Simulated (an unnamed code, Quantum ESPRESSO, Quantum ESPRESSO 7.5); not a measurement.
# Ballistic transmission: vacuum gap of 4.0 Å between two K(100) faces

Aim: the zero-bias transmission with pwcond for this junction: vacuum gap of 4.0 Å between two K(100) faces.

Main program and level: Quantum ESPRESSO 7.5; plane-wave DFT, PBE, GBRV ultrasoft pseudopotentials (cross-check by the unnamed code with PAW datasets).

### 1. Starting point

The cell holds 12 atoms: 12 K. Its edges and angles: a = 5.280 Å, b = 5.280 Å, c = 33.040 Å, α = 90.0°, β = 90.0°, γ = 90.0°. It derives from K. Regions: left lead, 6 atoms (6 K); right lead, 6 atoms (6 K). The structure is stacked along c, and the current runs across the ab planes.

### 2. SCF with pw.x

One periodic cell holds a stretch of lead, the junction and more lead; the atoms stay as built.

Contents of scf.in:

```
&control
  prefix = 'scf'
  outdir = './out'
  pseudo_dir = './pseudo'
  calculation = 'scf'
  tprnfor = .true.
/
&system
  ibrav = 0
  nat = 12
  ntyp = 1
  ecutwfc = 40
  ecutrho = 200
  occupations = 'smearing'
  smearing = 'mv'
  degauss = 0.01
/
&electrons
  conv_thr = 1e-07
  mixing_beta = 0.25
  electron_maxstep = 120
  mixing_mode = 'local-TF'
/
ATOMIC_SPECIES
  K   39.0983  k_pbe_v1.4.uspp.F.UPF
CELL_PARAMETERS angstrom
  5.28000000000000 0.00000000000000 0.00000000000000
  0.00000000000000 5.28000000000000 0.00000000000000
  0.00000000000000 0.00000000000000 33.04000000000000
ATOMIC_POSITIONS crystal
  K   0.000000000000 0.000000000000 0.000000000000
  K   0.500000000000 0.500000000000 0.079903147700
  K   0.000000000000 0.000000000000 0.159806295400
  K   0.500000000000 0.500000000000 0.239709443099
  K   0.000000000000 0.000000000000 0.319612590799
  K   0.500000000000 0.500000000000 0.399515738499
  K   0.000000000000 0.000000000000 0.520581113801
  K   0.500000000000 0.500000000000 0.600484261501
  K   0.000000000000 0.000000000000 0.680387409201
  K   0.500000000000 0.500000000000 0.760290556901
  K   0.000000000000 0.000000000000 0.840193704600
  K   0.500000000000 0.500000000000 0.920096852300
K_POINTS automatic
  5 5 1 0 0 0
```

Started as:

```console
OMP_NUM_THREADS=1 mpirun -n 2 pw.x -nk 2 -in scf.in > scf.out
```

Log:

```text
Program PWSCF v.7.5 starts
[citation notice left out]

     Parallel version (MPI & OpenMP), running on       2 processor cores
     Number of MPI processes:                 2
     Threads/MPI process:                     1

     MPI processes distributed on     1 nodes
[...]
Current dimensions of program PWSCF are:
     Max number of different atomic species (ntypx) = 10
     Max number of k-points (npk) =  40000
     Max angular momentum in pseudopotentials (lmaxx) =  4
     Message from routine setup:
     using ibrav=0 with symmetry is DISCOURAGED, use correct ibrav instead

     K-points division:     npool     =       2
     Subspace diagonalization in iterative solution of the eigenvalue problem:
     a serial algorithm will be used

     G-vector sticks info
     --------------------
     sticks:   dense  smooth     PW     G-vecs:    dense   smooth      PW
     Sum        1581    1265    349               296861   212299   31305

     Using Slab Decomposition

     bravais-lattice index     =            0
     lattice parameter (alat)  =       9.9778  a.u.
     unit-cell volume          =    6215.9067 (a.u.)^3
     number of atoms/cell      =           12
     number of atomic types    =            1
     number of electrons       =       108.00
     number of Kohn-Sham states=           65
     kinetic-energy cutoff     =      40.0000  Ry
     charge density cutoff     =     200.0000  Ry
     scf convergence threshold =      1.0E-07
     mixing beta               =       0.2500
     number of iterations used =            8  local-TF  mixing
     Exchange-correlation=  SLA  PW   PBX  PBC
                           (   1   4   3   4   0   0   0)

     celldm(1)=   9.977754  celldm(2)=   0.000000  celldm(3)=   0.000000
     celldm(4)=   0.000000  celldm(5)=   0.000000  celldm(6)=   0.000000

     crystal axes: (cart. coord. in units of alat)
               a(1) = (   1.000000   0.000000   0.000000 )
               a(2) = (   0.000000   1.000000   0.000000 )
               a(3) = (   0.000000   0.000000   6.257576 )

     reciprocal axes: (cart. coord. in units 2 pi/alat)
               b(1) = (  1.000000  0.000000  0.000000 )
               b(2) = (  0.000000  1.000000  0.000000 )
               b(3) = (  0.000000  0.000000  0.159806 )

     PseudoPot. # 1 for K  read from file:
     ./pseudo/k_pbe_v1.4.uspp.F.UPF
     Pseudo is Ultrasoft + core correction, Zval =  9.0
     Generated by new atomic code, or converted to UPF format
     Using radial grid of  841 points,  6 beta functions with:
                l(1) =   0
                l(2) =   0
                l(3) =   1
                l(4) =   1
                l(5) =   2
                l(6) =   2
     Q(r) pseudized with  6 coefficients,  rinner =    1.500   1.500   1.500
                                                       1.500   1.500

     atomic species   valence    mass     pseudopotential
     K                 9.00    39.09830     K ( 1.00)

      8 Sym. Ops. (no inversion) found

   Cartesian axes

     site n.     atom                  positions (alat units)
         1        K      tau(   1) = (   0.0000000   0.0000000   0.0000000  )
         2        K      tau(   2) = (   0.5000000   0.5000000   0.5000000  )
         3        K      tau(   3) = (   0.0000000   0.0000000   1.0000000  )
         4        K      tau(   4) = (   0.5000000   0.5000000   1.5000000  )
         5        K      tau(   5) = (   0.0000000   0.0000000   2.0000000  )
         6        K      tau(   6) = (   0.5000000   0.5000000   2.5000000  )
         7        K      tau(   7) = (   0.0000000   0.0000000   3.2575758  )
         8        K      tau(   8) = (   0.5000000   0.5000000   3.7575758  )
         9        K      tau(   9) = (   0.0000000   0.0000000   4.2575758  )
        10        K      tau(  10) = (   0.5000000   0.5000000   4.7575758  )
        11        K      tau(  11) = (   0.0000000   0.0000000   5.2575758  )
        12        K      tau(  12) = (   0.5000000   0.5000000   5.7575758  )

     number of k points=     6  Marzari-Vanderbilt smearing, width (Ry)=  0.0100
                       cart. coord. in units 2pi/alat
        k(    1) = (   0.0000000   0.0000000   0.0000000), wk =   0.0800000
        k(    2) = (   0.0000000   0.2000000   0.0000000), wk =   0.3200000
        k(    3) = (   0.0000000   0.4000000   0.0000000), wk =   0.3200000
        k(    4) = (   0.2000000   0.2000000   0.0000000), wk =   0.3200000
        k(    5) = (   0.2000000   0.4000000   0.0000000), wk =   0.6400000
        k(    6) = (   0.4000000   0.4000000   0.0000000), wk =   0.3200000

     Dense  grid:   296861 G-vectors     FFT dimensions: (  45,  45, 288)

     Smooth grid:   212299 G-vectors     FFT dimensions: (  45,  45, 256)

     Estimated max dynamical RAM per process >     857.43 MB

     Estimated total dynamical RAM >       1.60 GB

     Initial potential from superposition of free atoms

     starting charge     101.9590, renormalised to     108.0000
     Starting wfcs are   96 randomized atomic wfcs

     total cpu time spent up to now is        6.5 secs

     per-process dynamical memory:   327.9 Mb

     Self-consistent Calculation

     iteration #  1     ecut=    40.00 Ry     beta= 0.25
     Davidson diagonalization with overlap
     ethr =  1.00E-02,  avg # of iterations =  4.7

     total cpu time spent up to now is       19.2 secs

     total energy              =    -684.65451675 Ry
     estimated scf accuracy    <       2.30634309 Ry

     iteration #  2     ecut=    40.00 Ry     beta= 0.25
[...]
total energy              =    -683.21642445 Ry
     estimated scf accuracy    <       1.87316189 Ry

     iteration #  3     ecut=    40.00 Ry     beta= 0.25
[...]
total energy              =    -684.90300687 Ry
     estimated scf accuracy    <       0.68726154 Ry

     iteration #  4     ecut=    40.00 Ry     beta= 0.25
[...]
total energy              =    -683.92872559 Ry
     estimated scf accuracy    <       2.37092501 Ry

     iteration #  5     ecut=    40.00 Ry     beta= 0.25
[...]
total energy              =    -683.62715770 Ry
     estimated scf accuracy    <       0.52829362 Ry

     iteration #  6     ecut=    40.00 Ry     beta= 0.25
[...]
total energy              =    -683.80410960 Ry
     estimated scf accuracy    <       0.13399922 Ry

[...]
total energy              =    -683.84686641 Ry
     estimated scf accuracy    <       0.00132912 Ry

     iteration # 13     ecut=    40.00 Ry     beta= 0.25
[...]
total energy              =    -683.84654709 Ry
     estimated scf accuracy    <       0.00057936 Ry

     iteration # 14     ecut=    40.00 Ry     beta= 0.25
[...]
total energy              =    -683.84668149 Ry
     estimated scf accuracy    <       0.00000945 Ry

     iteration # 15     ecut=    40.00 Ry     beta= 0.25
[...]
total energy              =    -683.84671745 Ry
     estimated scf accuracy    <       0.00001351 Ry

     iteration # 16     ecut=    40.00 Ry     beta= 0.25
[...]
total energy              =    -683.84672305 Ry
     estimated scf accuracy    <       0.00000235 Ry

     iteration # 17     ecut=    40.00 Ry     beta= 0.25
[...]
total energy              =    -683.84672319 Ry
     estimated scf accuracy    <       0.00001267 Ry

     iteration # 18     ecut=    40.00 Ry     beta= 0.25
[...]
total energy              =    -683.84671908 Ry
     estimated scf accuracy    <       0.00000738 Ry

     iteration # 19     ecut=    40.00 Ry     beta= 0.25
[...]
total energy              =    -683.84672022 Ry
     estimated scf accuracy    <       0.00000035 Ry

     iteration # 20     ecut=    40.00 Ry     beta= 0.25
[...]
total energy              =    -683.84672030 Ry
     estimated scf accuracy    <       0.00000022 Ry

     iteration # 21     ecut=    40.00 Ry     beta= 0.25
[...]
End of self-consistent calculation

          k = 0.0000 0.0000 0.0000 ( 26449 PWs)   bands (ev):

   -30.6819 -30.6817 -30.5426 -30.5425 -30.5152 -30.5150 -30.5061 -30.5060
   -30.5036 -30.5001 -30.4995 -30.4995 -14.1512 -14.1476 -14.1476 -14.1459
   -14.1459 -14.1458 -14.0241 -14.0238 -14.0131 -14.0131 -14.0130 -14.0130
   -14.0017 -14.0012 -13.9993 -13.9993 -13.9953 -13.9953 -13.9914 -13.9874
   -13.9821 -13.9821 -13.9810 -13.9779 -13.9779 -13.9716 -13.9716 -13.9668
   -13.9596 -13.9593 -13.9593 -13.9556 -13.9556 -13.9540 -13.9523 -13.9523
    -0.5015  -0.3713  -0.2757   0.0928   0.2110   0.8443   0.9215   1.7953
     1.8163   2.7497   2.7752   3.2628   3.3286   3.4243   3.5267   3.7869
     3.9531

          k = 0.0000 0.2000 0.0000 ( 26490 PWs)   bands (ev):

   -30.6818 -30.6816 -30.5425 -30.5424 -30.5149 -30.5148 -30.5059 -30.5058
   -30.5033 -30.5004 -30.4997 -30.4996 -14.1518 -14.1515 -14.1491 -14.1469
   -14.1460 -14.1455 -14.0248 -14.0247 -14.0179 -14.0178 -14.0118 -14.0117
   -14.0075 -14.0072 -14.0029 -14.0015 -13.9954 -13.9923 -13.9886 -13.9884
   -13.9832 -13.9830 -13.9805 -13.9776 -13.9759 -13.9753 -13.9723 -13.9626
   -13.9618 -13.9613 -13.9587 -13.9573 -13.9568 -13.9562 -13.9530 -13.9527
    -0.2550  -0.1276  -0.0343   0.3267   0.4414   1.0629   1.1353   1.9974
     2.0109   2.7343   2.7908   2.8407   3.0230   3.0510   3.1821   3.3028
     3.7074

          k = 0.0000 0.4000 0.0000 ( 26522 PWs)   bands (ev):

   -30.6817 -30.6815 -30.5423 -30.5423 -30.5145 -30.5144 -30.5055 -30.5054
   -30.5024 -30.5013 -30.5000 -30.5000 -14.1576 -14.1570 -14.1490 -14.1473
   -14.1455 -14.1449 -14.0273 -14.0271 -14.0246 -14.0244 -14.0154 -14.0151
   -14.0096 -14.0095 -14.0081 -14.0078 -13.9935 -13.9909 -13.9858 -13.9857
   -13.9854 -13.9834 -13.9768 -13.9761 -13.9759 -13.9732 -13.9729 -13.9669
   -13.9664 -13.9659 -13.9616 -13.9605 -13.9568 -13.9565 -13.9529 -13.9527
     0.4545   0.5737   0.6616   0.9977   1.1042   1.5332   1.6399   1.6794
     1.7247   1.7406   2.0153   2.1149   2.5562   2.5680   2.6493   2.7013
     3.3871

          k = 0.2000 0.2000 0.0000 ( 26532 PWs)   bands (ev):

   -30.6817 -30.6815 -30.5424 -30.5423 -30.5147 -30.5146 -30.5057 -30.5056
   -30.5030 -30.5007 -30.4998 -30.4997 -14.1514 -14.1511 -14.1508 -14.1492
   -14.1491 -14.1456 -14.0247 -14.0246 -14.0175 -14.0174 -14.0161 -14.0160
   -14.0064 -14.0057 -14.0051 -14.0008 -14.0006 -14.0001 -13.9894 -13.9866
   -13.9866 -13.9816 -13.9814 -13.9808 -13.9777 -13.9740 -13.9723 -13.9653
   -13.9609 -13.9606 -13.9588 -13.9583 -13.9566 -13.9565 -13.9563 -13.9525
    -0.0140   0.1113   0.2029   0.5575   0.6694   1.2801   1.3484   2.1951
     2.2008   2.8299   2.9021   2.9672   2.9801   2.9873   3.0340   3.1774
     3.5883

          k = 0.2000 0.4000 0.0000 ( 26622 PWs)   bands (ev):

   -30.6816 -30.6815 -30.5422 -30.5422 -30.5144 -30.5143 -30.5054 -30.5053
   -30.5023 -30.5014 -30.5000 -30.4999 -14.1571 -14.1566 -14.1504 -14.1496
   -14.1479 -14.1461 -14.0265 -14.0264 -14.0233 -14.0232 -14.0141 -14.0140
   -14.0114 -14.0112 -14.0087 -14.0072 -14.0035 -13.9990 -13.9908 -13.9906
   -13.9858 -13.9841 -13.9820 -13.9790 -13.9738 -13.9737 -13.9701 -13.9688
   -13.9647 -13.9620 -13.9598 -13.9596 -13.9577 -13.9572 -13.9571 -13.9563
     0.6798   0.7981   0.8854   1.2179   1.3235   1.7356   1.8417   1.8908
     1.9272   1.9511   2.2147   2.3174   2.7254   2.7368   2.8040   2.8598
     3.4198

          k = 0.4000 0.4000 0.0000 ( 26614 PWs)   bands (ev):

   -30.6815 -30.6813 -30.5421 -30.5421 -30.5143 -30.5142 -30.5053 -30.5052
   -30.5019 -30.5015 -30.4999 -30.4998 -14.1574 -14.1571 -14.1549 -14.1545
   -14.1465 -14.1456 -14.0259 -14.0259 -14.0249 -14.0247 -14.0185 -14.0184
   -14.0154 -14.0126 -14.0096 -14.0092 -14.0016 -13.9981 -13.9937 -13.9905
   -13.9873 -13.9865 -13.9831 -13.9776 -13.9762 -13.9760 -13.9724 -13.9721
   -13.9702 -13.9672 -13.9627 -13.9608 -13.9588 -13.9573 -13.9568 -13.9527
     1.3234   1.4376   1.5240   1.8375   1.9415   2.2279   2.3571   2.3865
     2.4388   2.4503   2.4738   2.5100   2.5151   2.6972   2.7668   2.7941
     2.8612

     the Fermi energy is     1.7057 ev

!    total energy              =    -683.84672025 Ry
     estimated scf accuracy    <       0.00000009 Ry
     smearing contrib. (-TS)   =      -0.00183452 Ry
     internal energy E=F+TS    =    -683.84488573 Ry

     The total energy is F=E-TS. E is the sum of the following terms:
     one-electron contribution =    -484.05323114 Ry
     hartree contribution      =     245.63698619 Ry
     xc contribution           =    -107.54461328 Ry
     ewald contribution        =    -337.88402750 Ry

     convergence has been achieved in  21 iterations

     Forces acting on atoms (cartesian axes, Ry/au):

     atom    1 type  1   force =     0.00000000    0.00000000   -0.00016124
     atom    2 type  1   force =     0.00000000    0.00000000    0.00000286
     atom    3 type  1   force =     0.00000000    0.00000000    0.00012057
     atom    4 type  1   force =     0.00000000    0.00000000   -0.00004055
     atom    5 type  1   force =     0.00000000    0.00000000   -0.00057443
     atom    6 type  1   force =     0.00000000    0.00000000    0.00543181
     atom    7 type  1   force =     0.00000000    0.00000000   -0.00539898
     atom    8 type  1   force =     0.00000000    0.00000000    0.00055519
     atom    9 type  1   force =     0.00000000    0.00000000    0.00005791
     atom   10 type  1   force =     0.00000000    0.00000000   -0.00010749
     atom   11 type  1   force =     0.00000000    0.00000000    0.00000186
     atom   12 type  1   force =     0.00000000    0.00000000    0.00011249

     Total force =     0.007705     Total SCF correction =     0.000080

[...]
=------------------------------------------------------------------------------=
   JOB DONE.
=------------------------------------------------------------------------------=
```

Wall time 5.7 min (2 MPI ranks of Arm Neoverse V2, shared host); peak memory 1.6 GiB.

This step gave:

```
free energy  : -9304.2086 eV
Fermi energy : 1.706 eV
```

The program's own clock; routines nest. Time by routine:

| routine | wall time (s) | calls |
| --- | --- | --- |
| PWSCF | 339.9 | 1 |
| electrons | 330.4 | 1 |
| c_bands | 269.9 | 21 |
| cegterg | 256.7 | 63 |
| h_psi | 161.6 | 368 |
| fftw | 111.4 | 29749 |
| vloc_psi | 106.4 | 368 |
| sum_band | 38.84 | 21 |
| calbec | 36.63 | 443 |
| add_vuspsi | 27.01 | 368 |
| s_psi | 26.96 | 368 |
| h_psi:calbec | 26.73 | 368 |
| newd | 11.13 | 22 |
| mix_rho | 6.67 | 21 |

The run needed 21 iterations to bring the estimated error under 1e-07 Ry; the largest force on any atom, held or free, is 0.14 eV/Å.

[end of part 1 of 3]

[Logs are printed without paths, hosts, clocks, repeated set-up lines and the standing remarks that a program may print on its own settings, such as how far it seeks lower states.]

[Hosts, paths, dates, database ids (printed as entryN), source tags and the programs' standing remarks are cut or masked in the printed files.]

[Maps of the electrostatic potential energy from the unnamed code leave out the sawtooth potential of an applied field or a dipole correction, so their vacuum need not be flat; planar profiles and work functions include it.]
